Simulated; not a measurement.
**CsZnH3 (model cell, started as cubic perovskite with Zn in the octahedra): from the cell to its phonons**

Symmetry: Pm-3m, No. 221, cubic system. Conventional cell: a = 4.091 Å, b = 4.091 Å, c = 4.091 Å, α = 90.00°, β = 90.00°, γ = 90.00°. Nearest to Cs lie 12 H at 2.89 Å. Nearest to Zn lie 6 H at 2.05 Å. Nearest to H lie 2 Zn at 2.05 Å and 4 Cs at 2.89 Å and 8 H at 2.89 Å. Farther neighbours are not listed.

```xyz
5
Lattice="4.0908 0.0000 0.0000 0.0000 4.0908 0.0000 0.0000 0.0000 4.0908" Properties=species:S:1:pos:R:3 pbc="T T T"
Cs    0.0000    0.0000    0.0000
Zn    2.0454    2.0454    2.0454
H     2.0454    2.0454    0.0000
H     2.0454    0.0000    2.0454
H     0.0000    2.0454    2.0454
```

| Quantity | Value |
| --- | --- |
| method | DFT r2SCAN, scalar-relativistic, plane waves, PAW; PAW set soft_1 |
| program | unnamed code |
| settings of one run | cutoff 500 eV, 12×12×12 k-mesh, 2×2×2 q-mesh, Methfessel-Paxton occupations, smearing width 0.2 eV, PAW set soft 1 |
| cost | 2 runs, 21 min in all on 4 threads of Arm Neoverse V1, shared host (the runs of this entry) |
| notes | The structure was built from a prototype and need not be the compound’s stable phase. The program’s warnings: eigensolver not converged and vibrations at or below zero. With no gap, or one that is small against the smearing, the frequencies hang on the k mesh and the smearing, most of all near Kohn anomalies. Spin-orbit coupling is left out, which can matter for the heavy elements here. A phonon run warned that its eigensolver left some bands unconverged in a pass. The starting cell was built on a prototype and not taken from a measurement, so the phase need not exist. The q mesh stands for a supercell only 8.2 Å across, so branches between the solved wavevectors are rough. These are harmonic frequencies at zero temperature: anharmonic shifts, linewidths and thermal expansion are left out. |
| space group (within 0.01 Å) | Pm-3m |
| volume per atom | 13.7 Å³ |
| electronic character | no gap on this mesh |
| highest optical mode at the zone centre (no LO-TO term) | 912 cm⁻¹ |
| lowest optical zone-centre mode | -374 cm⁻¹ |
| lowest mode on the q mesh (acoustic modes at Γ apart) | -1196 cm⁻¹ |
| highest frequency on the path or at a solved wavevector | 975 cm⁻¹ |
| imaginary modes on the 2×2×2 q mesh | yes |

Modes are clearly imaginary (beyond 10i cm⁻¹) at 4 of the 4 irreducible wavevectors, most at q = (0, -0.5, -0.5) (1195.7i cm⁻¹), so this structure is not a minimum of the energy. The optical modes at Γ span -374 to 912 cm⁻¹ (negative means imaginary).

[Logs are printed without paths, hosts, clocks, repeated set-up lines and the standing remarks that a program may print on its own settings, such as how far it seeks lower states.]

[Hosts, paths, dates, database ids (printed as entryN), source tags and the programs' standing remarks are cut or masked in the printed files.]
